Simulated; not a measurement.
Records of electronic-structure calculations.

```json
{"subject": "Cd3Cu: relaxing a made-up structure", "lattice_ang": [[0.0, 3.3675, 3.3675], [3.3675, 0.0, 3.3675], [3.3675, 3.3675, 0.0]], "atoms": [["Cd", 0.5, 0.5, 0.5], ["Cd", 0.75, 0.75, 0.75], ["Cd", 0.25, 0.25, 0.25], ["Cu", 1.0, 0.0, 0.0]], "method": "DFT, PBE, plane-wave PAW, default files, scalar-relativistic, ferromagnetic start, cell and ions relaxed at zero pressure", "program": "unnamed code", "settings": "cutoff 420 eV, 7×7×7 k-mesh, Fermi-Dirac occupations, smearing width 0.05 eV, collinear spin, starting moments 0 0 0 0.6 μB", "cost": "1 run, 7.3 s in all on 4 threads of Arm Neoverse V2, shared host (the runs of this entry)", "notes": "The program’s warnings: seeded moment not kept.", "results": {"space_group_relaxed": "Fm-3m", "conventional_cell": "a = 6.735, b = 6.735, c = 6.735 Å; α = 90.0°, β = 90.0°, γ = 90.0°", "volume_per_atom": "19.09 Å³ (guess 18.92)", "total_moment": "0.00 μB in the cell of 4 atoms"}}
```

[Logs are printed without paths, hosts, clocks, repeated set-up lines and the standing remarks that a program may print on its own settings, such as how far it seeks lower states.]

[Hosts, paths, dates, database ids (printed as entryN), source tags and the programs' standing remarks are cut or masked in the printed files.]
